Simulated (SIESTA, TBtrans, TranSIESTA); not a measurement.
# Green-function transport: 3 Mo atoms in a Cu chain (relaxed at zero bias, lead layers held), part 3 of 5

Aim: the current through 3 Mo atoms in a Cu chain (relaxed at zero bias, lead layers held) as the bias grows, with the potential solved under bias. The current runs along the third cell vector; the first and last atoms are layers of the leads.

SIESTA 5.4.2, TranSIESTA 5.4.2 and TBtrans 5.4.2; PBEsol, numerical atomic orbitals (DZP), PseudoDojo norm-conserving files converted to PSML; Green functions with half-infinite leads (the session's first sound run).

So far, transmission at the Fermi level: step 5 (T(E) at 0 V, case first run) 0.998. Also open channels of the lead: step 5 1.000.

In doubt: a PseudoDojo file used here is known to give poor structures and forces, which bears on pressures, cells, forces and phonons.

### Step 6. The open system under bias, bias -0.3 V

This step: PBEsol, numerical atomic orbitals (DZP), PseudoDojo norm-conserving files converted to PSML; open system by non-equilibrium Green functions (TranSIESTA 5.4.2).

The lower lead's level is set to -0.15 eV and the upper one's to +0.15 eV. The run starts from the density of the voltage before, since a large jump in bias often fails to converge.

File DEV.fdf:

```
SystemLabel DEV
NumberOfAtoms 15
NumberOfSpecies 2
%block ChemicalSpeciesLabel
  1 29 Cu
  2 42 Mo
%endblock ChemicalSpeciesLabel
LatticeConstant 1.0 Ang
%block LatticeVectors
  9.000000 0.000000 0.000000
  0.000000 9.000000 0.000000
  0.000000 0.000000 34.303200
%endblock LatticeVectors
AtomicCoordinatesFormat Ang
%block AtomicCoordinatesAndAtomicSpecies
  4.500000 4.500000 1.150000 1
  4.500000 4.500000 3.450000 1
  4.500000 4.500000 5.750000 1
  4.500000 4.500000 8.050000 1
  4.500000 4.500000 10.290889 1
  4.500000 4.500000 12.561663 1
  4.500000 4.500000 14.984759 2
  4.500000 4.500000 17.151583 2
  4.500000 4.500000 19.318438 2
  4.500000 4.500000 21.741543 1
  4.500000 4.500000 24.012311 1
  4.500000 4.500000 26.253200 1
  4.500000 4.500000 28.553200 1
  4.500000 4.500000 30.853200 1
  4.500000 4.500000 33.153200 1
%endblock AtomicCoordinatesAndAtomicSpecies
XC.Functional GGA
XC.Authors PBEsol
PAO.BasisSize DZP
PAO.EnergyShift 0.01 Ry
PAO.SplitNorm 0.15
Mesh.Cutoff 300 Ry
ElectronicTemperature 300 K
Spin non-polarized
MaxSCFIterations 120
SCF.MustConverge true
SCF.DM.Tolerance 0.002
SCF.H.Tolerance 0.03 eV
TS.SCF.DM.Tolerance 0.0001
TS.SCF.H.Tolerance 3.675e-04 Ry
SCF.Mixer.Method Pulay
SCF.Mixer.Weight 0.1
SCF.Mixer.History 4
WriteMullikenPop 1
%block kgrid.MonkhorstPack
  1 0 0 0.0
  0 1 0 0.0
  0 0 5 0.0
%endblock kgrid.MonkhorstPack
%block TS.Elecs
  Left
  Right
%endblock TS.Elecs
%block TS.Elec.Left
  HS ELEC.TSHS
  DM-init bulk
  chemical-potential Left
  semi-inf-direction -A3
  electrode-position 1
  bulk true
  Eta 0.0001 eV
  Out-of-core true
  tbt.Out-of-core false
%endblock TS.Elec.Left
%block TS.Elec.Right
  HS ELEC.TSHS
  DM-init bulk
  chemical-potential Right
  semi-inf-direction +A3
  electrode-position end -1
  bulk true
  Eta 0.0001 eV
  Out-of-core true
  tbt.Out-of-core false
%endblock TS.Elec.Right
%block TS.ChemPots
  Left
  Right
%endblock TS.ChemPots
%block TS.ChemPot.Left
  mu V/2
  contour.eq
    begin
      C-Left
      T-Left
    end
%endblock TS.ChemPot.Left
%block TS.Contour.C-Left
  part circle
  from -130.0 eV + V/2 to -10 kT + V/2
  points 40
  method g-legendre
%endblock TS.Contour.C-Left
%block TS.Contour.T-Left
  part tail
  from prev to inf
  points 10
  method g-fermi
%endblock TS.Contour.T-Left
%block TS.ChemPot.Right
  mu -V/2
  contour.eq
    begin
      C-Right
      T-Right
    end
%endblock TS.ChemPot.Right
%block TS.Contour.C-Right
  part circle
  from -130.0 eV - V/2 to -10 kT - V/2
  points 40
  method g-legendre
%endblock TS.Contour.C-Right
%block TS.Contour.T-Right
  part tail
  from prev to inf
  points 10
  method g-fermi
%endblock TS.Contour.T-Right
TS.Elecs.Neglect.Principal true
TS.Contours.Eq.Pole 2.5 eV
%block TS.Contours.nEq
  neq
%endblock TS.Contours.nEq
%block TS.Contour.nEq.neq
  part line
  from -|V|/2 - 5 kT to |V|/2 + 5 kT
  delta 0.02 eV
  method mid-rule
%endblock TS.Contour.nEq.neq
SaveElectrostaticPotential true
DM.UseSaveDM true
SolutionMethod transiesta
TS.Voltage -0.3 eV
TS.SCF.dQ.Converge false
TS.Contours.nEq.Eta 0.005 eV
```

Started as:

```
OMP_NUM_THREADS=1 mpirun -n 4 siesta DEV.fdf > main.scf-0.3.out
```

What it wrote:

```text
[set-up: chosen lines alone; mixer, timer, moment and ruler lines and repeats of a warning are left out throughout]
                           *  WELCOME TO SIESTA  *
reinit: Reading from file DEV.fdf
reinit: System Label: DEV
Semicore shell(s) with  8 electrons included in the valence for Cu
Semicore shell(s) with  8 electrons included in the valence for Mo
# WARNING: This information might be incomplete!
siesta: System type = chain
initatomlists: Number of atoms, orbitals, and projectors:     15   285   270
redata: Spin configuration                          = none
redata: Mesh Cutoff                                 =   300.0000 Ry
redata: Max. number of SCF Iter                     =      120
Total number of electrons:   270.000000
siesta: k-grid: Number of k-points = 3
ts: Voltage                                         =   -0.3000 Volts
ts: Electronic temperature                          =  300.000000 K
ts: Solution method                                 =    BTD
ts:           >> Electrodes <<
ts: >> Left
ts:   Semi-infinite direction for electrode         = negative wrt. E3
ts:   Chemical shift                                =   -0.150000 eV
ts:   Electronic temperature                        =  300.000000 K
ts:   Bulk H, S in electrode region                 =    T
ts: >> Right
ts:   Semi-infinite direction for electrode         = positive wrt. E3
ts:   Chemical shift                                =    0.150000 eV
ts:   Electronic temperature                        =  300.000000 K
ts:   Bulk H, S in electrode region                 =    T
ts:            >> Residual contour <<
ts:    Number of poles                              =   16
ts:    Number of poles                              =   16
ts:          >> Equilibrium contour <<
ts:         >> non-Equilibrium contour <<
 Left principal cell is perfect!
 Right principal cell is perfect!
Attempting to read DM, EDM from TSDE file... Succeeded...
                     *  WELCOME TO TRANSIESTA  *
InitMesh: MESH = 96 x 96 x 360 = 3317760
InitMesh: Mesh cutoff (required, used) =   300.000   304.395 Ry
[...]
transiesta: Charge distribution, target =    270.00000
Total charge                  [Q]  :    270.04090
Device                        [D]  :    117.59373
Left                          [E1] :    75.54607
Left                 / device [C1] :     0.45055
Right                         [E2] :    75.54607
Right                / device [C2] :     0.45055
Other                         [O]  :      0.45393
Excess charge                [dQ]  :  4.09012E-02
ts-q:         D        E1        C1        E2        C2         dQ
ts-q:   121.846    75.546     0.445    75.546     0.448  0.428E+01
[...]
iscf     Eharris(eV)        E_KS(eV)     FreeEng(eV)     dDmax    Ef(eV) dHmax(eV)
ts-scf:    1   -79042.676261   -79205.435247   -79205.435247  0.801920 -4.187177 50.180166
ts-q:    61.427    75.546    -2.285    75.546    -0.643 -0.600E+02
ts-scf:    2   -48331.707727   -72081.043890   -72081.043890  2.001571 -4.187177481.222657
ts-q:   107.852    75.546     0.490    75.546     0.489 -0.962E+01
ts-scf:    3   -81693.906845   -78826.072792   -78826.072792  2.002181 -4.187177119.351273
ts-q:   112.985    75.546     0.458    75.546     0.448 -0.456E+01
ts-scf:    4   -79388.351318   -79142.957864   -79142.957864  1.308001 -4.187177 58.958147
ts-q:   116.345    75.546     0.452    75.546     0.447 -0.121E+01
ts-scf:    5   -79303.547920   -79236.222237   -79236.222237  0.531418 -4.187177 19.977680
ts-q:   116.749    75.546     0.458    75.546     0.442 -0.804E+00
ts-scf:    6   -79248.085992   -79243.447563   -79243.447563  0.208876 -4.187177 15.885712
ts-q:   120.277    75.546     0.439    75.546     0.445  0.271E+01
ts-scf:    7   -79126.523525   -79229.189088   -79229.189088  0.969994 -4.187177 37.058602
ts-q:   116.694    75.546     0.450    75.546     0.442 -0.867E+00
ts-scf:    8   -79187.827614   -79243.800409   -79243.800409  0.939019 -4.187177 13.065813
ts-q:   116.828    75.546     0.449    75.546     0.445 -0.732E+00
ts-scf:    9   -79249.141545   -79246.630308   -79246.630308  0.073178 -4.187177  9.356756
ts-q:   116.805    75.546     0.451    75.546     0.444 -0.754E+00
ts-scf:   10   -79245.553693   -79246.141104   -79246.141104  0.021129 -4.187177 10.356696
ts-q:   116.895    75.546     0.450    75.546     0.444 -0.664E+00
ts-scf:   11   -79248.098628   -79247.048694   -79247.048694  0.031390 -4.187177  8.619907
ts-q:   122.372    75.546     0.458    75.546     0.458  0.483E+01
[... further lines left out ...]
ts-q:   117.580    75.546     0.453    75.546     0.445  0.243E-01
ts-scf:   17   -79251.190594   -79251.669019   -79251.669019  0.027558 -4.187177  0.246246
ts-q:   117.605    75.546     0.453    75.546     0.445  0.495E-01
ts-scf:   18   -79251.867367   -79251.767728   -79251.767728  0.007144 -4.187177  0.104422
ts-q:   117.620    75.546     0.453    75.546     0.445  0.651E-01
ts-scf:   19   -79251.886651   -79251.827035   -79251.827035  0.004253 -4.187177  0.282177
ts-q:   117.620    75.546     0.453    75.546     0.445  0.654E-01
ts-scf:   20   -79251.828607   -79251.827801   -79251.827801  0.000274 -4.187177  0.280147
ts-q:   117.611    75.546     0.454    75.546     0.445  0.562E-01
ts-scf:   21   -79251.750452   -79251.789803   -79251.789803  0.001984 -4.187177  0.165413
ts-q:   117.599    75.546     0.454    75.546     0.445  0.441E-01
ts-scf:   22   -79251.684106   -79251.738192   -79251.738192  0.002624 -4.187177  0.031228
ts-q:   117.600    75.546     0.454    75.546     0.445  0.449E-01
ts-scf:   23   -79251.743165   -79251.740605   -79251.740605  0.000894 -4.187177  0.016264
ts-q:   117.598    75.546     0.454    75.546     0.445  0.429E-01
ts-scf:   24   -79251.724523   -79251.732719   -79251.732719  0.000399 -4.187177  0.008840
ts-q:   117.599    75.546     0.454    75.546     0.445  0.441E-01
ts-scf:   25   -79251.743300   -79251.737923   -79251.737923  0.000309 -4.187177  0.008742
ts-q:   117.599    75.546     0.454    75.546     0.445  0.440E-01
ts-scf:   26   -79251.737860   -79251.737899   -79251.737899  0.000118 -4.187177  0.008355
ts-q:   117.598    75.546     0.454    75.546     0.445  0.431E-01
ts-scf:   27   -79251.731249   -79251.734649   -79251.734649  0.000197 -4.187177  0.003732
ts-q:   117.598    75.546     0.454    75.546     0.445  0.432E-01
ts-scf:   28   -79251.737076   -79251.735850   -79251.735850  0.000067 -4.187177  0.001249
SCF Convergence by DM+H criterion
max |DM_out - DM_in|         :     0.0000670748
max |H_out - H_in|      (eV) :     0.0012493072
     Q(TS) - Q(dev)          :     0.0432496414
SCF cycle converged after 28 iterations
[...]
siesta: E_KS(eV) =           -67524.9335
[...]
Max    1.877787    constrained
[...]
Max    1.877787    constrained
[...]
transiesta: Charge distribution, target =    270.00000
Total charge                  [Q]  :    270.04325
Device                        [D]  :    117.59830
Left                          [E1] :    75.54607
Left                 / device [C1] :     0.45357
Right                         [E2] :    75.54607
Right                / device [C2] :     0.44531
Other                         [O]  :      0.45393
Excess charge                [dQ]  :  4.32496E-02
[...]
siesta: Final energy (eV):
siesta:  Band Struct. =   -9783.971304
siesta:       Kinetic =   30403.165888
siesta:       Hartree =   57023.543989
siesta:         Edftu =       0.000000
siesta:       Eso     =       0.000000
siesta:    Ext. field =       0.000000
siesta:         Exch. =   -7903.238819
siesta:         Corr. =    -469.436993
siesta:     Bulk bias =       0.000000
siesta:   Exch.-corr. =   -8372.675812
siesta:  Ion-electron = -145543.844493
siesta:       Ion-ion =   -1035.123063
siesta:       Ekinion =       0.000000
siesta: D3 dispersion =       0.000000
siesta:         Total =  -67524.933491
ts:         E-dN  =      12.321101
ts:     Band Stru =   -4074.717205
ts:       Kinetic =   11356.728917
ts:      Ion-elec = -138224.209881
ts:         Total =  -79251.735850
siesta:         Fermi =      -4.187177
siesta: Atomic forces (eV/Ang):
siesta:      1   -0.000000   -0.000000    0.097819
siesta:      2   -0.000000   -0.000000   -0.015550
siesta:      3   -0.000000   -0.000000    0.180481
siesta:      4   -0.000000   -0.000000    0.863628
siesta:      5   -0.000000   -0.000000   -1.428200
siesta:      6    0.000000    0.000000   -0.052862
siesta:      7   -0.000000    0.000000    0.163570
siesta:      8    0.000000    0.000000   -0.026663
siesta:      9   -0.000000   -0.000000   -0.116191
siesta:     10    0.000000   -0.000000    0.064144
siesta:     11   -0.000000   -0.000000    1.877787
siesta:     12   -0.000000   -0.000000   -1.278598
siesta:     13   -0.000000   -0.000000   -0.333360
siesta:     14   -0.000000   -0.000000    0.004339
siesta:     15   -0.000000   -0.000000    0.106826
siesta: ----------------------------------------
siesta:    Tot    0.000000    0.000000    0.107171
[...]
WARNING: BASIS_ENTHALPY and BASIS_HARRIS_ENTHALPY files are deprecated. They will be removed in future releases.
[...]
Mulliken Atomic Populations:
Atom #   charge [q] valence [e]  Species
     1    -0.000000   19.000000  Cu
     2     0.000000   19.000000  Cu
     3    -0.003072   19.003072  Cu
     4     0.003255   18.996745  Cu
     5    -0.034015   19.034015  Cu
     6     0.182341   18.817659  Cu
     7    -0.035855   14.035855  Mo
     8    -0.270787   14.270787  Mo
     9    -0.034687   14.034687  Mo
    10     0.179786   18.820214  Cu
    11    -0.034525   19.034525  Cu
    12     0.008395   18.991605  Cu
    13    -0.004086   19.004086  Cu
    14    -0.000000   19.000000  Cu
    15     0.000000   19.000000  Cu
--------------------
 Total    -0.043250
[...]
dhscf: Vacuum level (max, mean) =    0.255959    0.044083 eV
[...]
Job completed
Job completed
```

The job ended after 28 s (4 MPI ranks of Arm Neoverse V1, shared host; peak memory 1.1 GiB).

Numbers from this step:

```
excess charge of the open region : 0.0432 e
```

The potential energy less that at 0 V, bias -0.3 V oscillates, so the rows of the table below give means over windows of 2.19 Å about each position, cut where the curve ends. Its maxima inside the range that stand out by 2 % of the span (Å: eV): 6.5: -0.107, 12.8: 0.0780, 15.1: 0.156, 17.2: 0.143, 19.2: 0.154, 22.0: 0.0898. Its minima: 8.4: -0.119, 13.5: 0.0583, 16.2: 0.106, 18.1: 0.110, 20.9: 0.0623, 23.0: 0.0558.

Electrostatic, mean over the points within 1.5 Å of the atoms' projections. The potential energy less that at 0 V, bias -0.3 V by z; means over each step:

z (Å), potential energy less that at 0 V, bias -0.3 V (eV) and a bar from the least value:
```
     1.09     -0.142 
     3.29     -0.125 ##
     5.48     -0.111 ###
     7.67     -0.112 ###
     9.86     -0.031 ############
    12.05      0.049 ####################
    14.24      0.105 ##########################
    16.43      0.127 ############################
    18.62      0.133 #############################
    20.81      0.085 ########################
    23.00      0.069 ######################
    25.19      0.097 #########################
    27.38      0.106 ##########################
    29.57      0.118 ###########################
    31.76      0.132 #############################
    33.95      0.145 ##############################
```

The open region is not held to a fixed charge; it ends 0.043 electron over neutrality, which can shift levels. Over a third of the bias falls in the electrode layers or within 2 Å of them; a longer scattering region was not tried.

### Step 7. Transmission and current under bias, bias -0.3 V

This step: PBEsol, numerical atomic orbitals (DZP), PseudoDojo norm-conserving files converted to PSML; open system by non-equilibrium Green functions (TBtrans 5.4.2).

The transmission is formed anew from the Hamiltonian under bias, and the current is its integral weighted by the difference of the leads' Fermi functions.

File TBT.fdf:

```
TS.Voltage -0.3 eV
%block TBT.k
  1 0 0 0.0
  0 1 0 0.0
  0 0 1 0.0
%endblock TBT.k
%block TBT.Contour.line
  from -2.0125 eV to 2.0125 eV
  delta 0.025 eV
  method mid-rule
%endblock TBT.Contour.line
TBT.T.Bulk true
TBT.DOS.Gf true
TBT.T.Eig 3
TBT.Elecs.Eta 0.0001 eV
TBT.DOS.A true
TBT.Current.Orb true
%include DEV.fdf
```

Started as:

```
OMP_NUM_THREADS=1 mpirun -n 4 tbtrans TBT.fdf > main.tbt-0.3.out
```

What it wrote:

```text
[set-up: chosen lines alone; mixer, timer, moment and ruler lines and repeats of a warning are left out throughout]
                           *  WELCOME TO TBtrans  *
reinit: Reading from file TBT.fdf
reinit: System Label: DEV
tbt: Number of transport k-points = 1
tbt: Electronic temperature (reference)             =  300.0000 K
tbt: Voltage                                        =   -0.3000 Volts
tbt:           >> Electrodes <<
tbt: >> Left
tbt:   Chemical shift                               =   -0.150000 eV
tbt:   Electronic temperature                       =  300.000000 K
tbt:   Electrode self-energy imaginary Eta          =  0.1000E-03 eV
tbt: >> Right
tbt:   Chemical shift                               =    0.150000 eV
tbt:   Electronic temperature                       =  300.000000 K
tbt:   Electrode self-energy imaginary Eta          =  0.1000E-03 eV
ts:              >> TBtrans contour <<
 Left principal cell is perfect!
 Right principal cell is perfect!
Region (7): [A]-device
  [ 5 -- 11 ]
  [ 1 -- 4 ]
  [ 5 -- 7 ]
  [ 12 -- 15 ]
  [ 9 -- 11 ]
Region (3): [TRI] device region
tbt: [memory] sum of electrode and sparse: 1.123 MB
tbt: Estimated file size of DEV.TBT.nc: 6.266 MB
[...]
Currents (ensure entire Fermi function window):
Left -> Right, V [V] / I [A]: -.300000     V / -.119398E-04 A
Left -> Right, V [V] / P [W]: -.300000     V / -.171548E-05 W
```

It took 2.7 s on 4 MPI ranks; peak memory 0.19 GiB.

Numbers from this step:

| Quantity | Value |
| --- | --- |
| transmission at the Fermi level | 1.000 |
| current | -2.39e-5 A, both spins |

One spin; bias -0.3 V. Transmission against energy, zero at the mean Fermi level:

| energy (eV) | transmission |
| --- | --- |
| -2.000 | 0.870 |
| -1.900 | 0.801 |
| -1.800 | 0.725 |
| -1.700 | 0.644 |
| -1.600 | 0.559 |
| -1.500 | 0.414 |
| -1.400 | 0.756 |
| -1.350 | 1.09 |
| -1.300 | 0.171 |
| -1.200 | 0.305 |
| -1.100 | 0.287 |
| -1.000 | 0.333 |
| -0.900 | 0.899 |
| -0.800 | 1.11 |
| -0.700 | 1.23 |
| -0.600 | 1.34 |
| -0.500 | 1.51 |
| -0.400 | 1.79 |
| -0.300 | 2.14 |
| -0.275 | 2.20 |
| -0.200 | 2.00 |
| -0.100 | 0.995 |
| 0.000 | 1.00 |
| 0.100 | 0.999 |
| 0.200 | 0.980 |
| 0.300 | 0.998 |
| 0.400 | 1.000 |
| 0.500 | 0.999 |
| 0.600 | 0.999 |
| 0.700 | 0.999 |
| 0.800 | 1.000 |
| 0.900 | 1.000 |
| 1.000 | 0.999 |
| 1.100 | 0.997 |
| 1.200 | 0.992 |
| 1.300 | 0.984 |
| 1.400 | 0.973 |
| 1.500 | 0.959 |
| 1.600 | 0.940 |
| 1.700 | 0.916 |
| 1.800 | 0.887 |
| 1.900 | 0.851 |
| 2.000 | 0.803 |

The current is -23.9 μA for both spins, so I/V is 1.03 G0. TBtrans prints one spin, half of that. By hand: Landauer's sum over the window from -0.15 to 0.15 eV: T at five even points is 0.987, 0.997, 1.00, 0.999, 0.997, Simpson's rule gives a mean of 0.997, and I ≈ 77.48 µS × 0.997 × -0.3 V = -23.2 μA, with sharp Fermi edges.

### Step 8. The open system under bias, bias -0.6 V

This step: PBEsol, numerical atomic orbitals (DZP), PseudoDojo norm-conserving files converted to PSML; open system by non-equilibrium Green functions (TranSIESTA 5.4.2).

The bias moves on to -0.6 V from the last converged density.

DEV.fdf: that of step 6 with these lines changed.

```diff
@@ -138,3 +138,3 @@
 SolutionMethod transiesta
-TS.Voltage -0.3 eV
+TS.Voltage -0.6 eV
 TS.SCF.dQ.Converge false
```

Started as:

```
OMP_NUM_THREADS=1 mpirun -n 4 siesta DEV.fdf > main.scf-0.6.out
```

What it wrote:

```text
[...]
initatomlists: Number of atoms, orbitals, and projectors:     15   285   270
siesta: k-grid: Number of k-points = 3
ts: Voltage                                         =   -0.6000 Volts
Attempting to read DM, EDM from TSDE file... Succeeded...
InitMesh: MESH = 96 x 96 x 360 = 3317760
[...]
iscf     Eharris(eV)        E_KS(eV)     FreeEng(eV)     dDmax    Ef(eV) dHmax(eV)
[...]
ts-scf:   33   -79251.584872   -79251.581188   -79251.581188  0.000299 -4.187177  0.003805
ts-q:   117.607    75.546     0.455    75.546     0.436  0.438E-01
[...]
ts-q:   117.607    75.546     0.455    75.546     0.436  0.444E-01
ts-scf:   36   -79251.581316   -79251.581816   -79251.581816  0.000055 -4.187177  0.003239
[...]
SCF Convergence by DM+H criterion
max |DM_out - DM_in|         :     0.0000546493
max |H_out - H_in|      (eV) :     0.0032389126
     Q(TS) - Q(dev)          :     0.0443772229
SCF cycle converged after 36 iterations
Total charge                  [Q]  :    270.04438
Excess charge                [dQ]  :  4.43772E-02
siesta:         Total =  -67524.779457
siesta:         Fermi =      -4.187177
dhscf: Vacuum level (max, mean) =    0.391997    0.065001 eV
Job completed
```

The job ended after 36 s (4 MPI ranks; peak memory 1.1 GiB).

The potential energy less that at 0 V, bias -0.6 V oscillates, so the rows of the table below give means over windows of 2.1 Å about each position, cut where the curve ends. Its maxima inside the range that stand out by 2 % of the span (Å: eV): 6.5: -0.217, 12.7: 0.120, 15.1: 0.332, 17.2: 0.282, 19.2: 0.328, 21.8: 0.176. Its minima: 8.2: -0.241, 13.3: 0.0894, 16.2: 0.200, 18.1: 0.210, 20.9: 0.125, 23.0: 0.107.

Electrostatic, mean over the points within 1.5 Å of the atoms' projections. The potential energy less that at 0 V, bias -0.6 V by z; means over each step:

| z (Å) | potential energy less that at 0 V, bias -0.6 V (eV) |
| --- | --- |
| 1.05 | -0.284 |
| 3.15 | -0.253 |
| 5.25 | -0.225 |
| 7.35 | -0.226 |
| 9.45 | -0.154 |
| 11.55 | 0.0217 |
| 13.65 | 0.148 |
| 15.75 | 0.264 |
| 17.85 | 0.252 |
| 19.95 | 0.231 |
| 22.05 | 0.146 |
| 24.15 | 0.160 |
| 26.25 | 0.195 |
| 28.35 | 0.216 |
| 30.45 | 0.245 |
| 32.55 | 0.275 |

The open region is not held to a fixed charge; it ends 0.044 electron over neutrality, which can shift levels. Over a third of the bias falls in the electrode layers or within 2 Å of them; a longer scattering region was not tried.

[end of part 3 of 5]

[Logs are printed without paths, hosts, clocks, repeated set-up lines and the standing remarks that a program may print on its own settings, such as how far it seeks lower states.]

[Hosts, paths, dates, database ids (printed as entryN), source tags and the programs' standing remarks are cut or masked in the printed files.]

[The hand estimate by Mott's formula is printed only where it lies within 25 % of the full integral.]
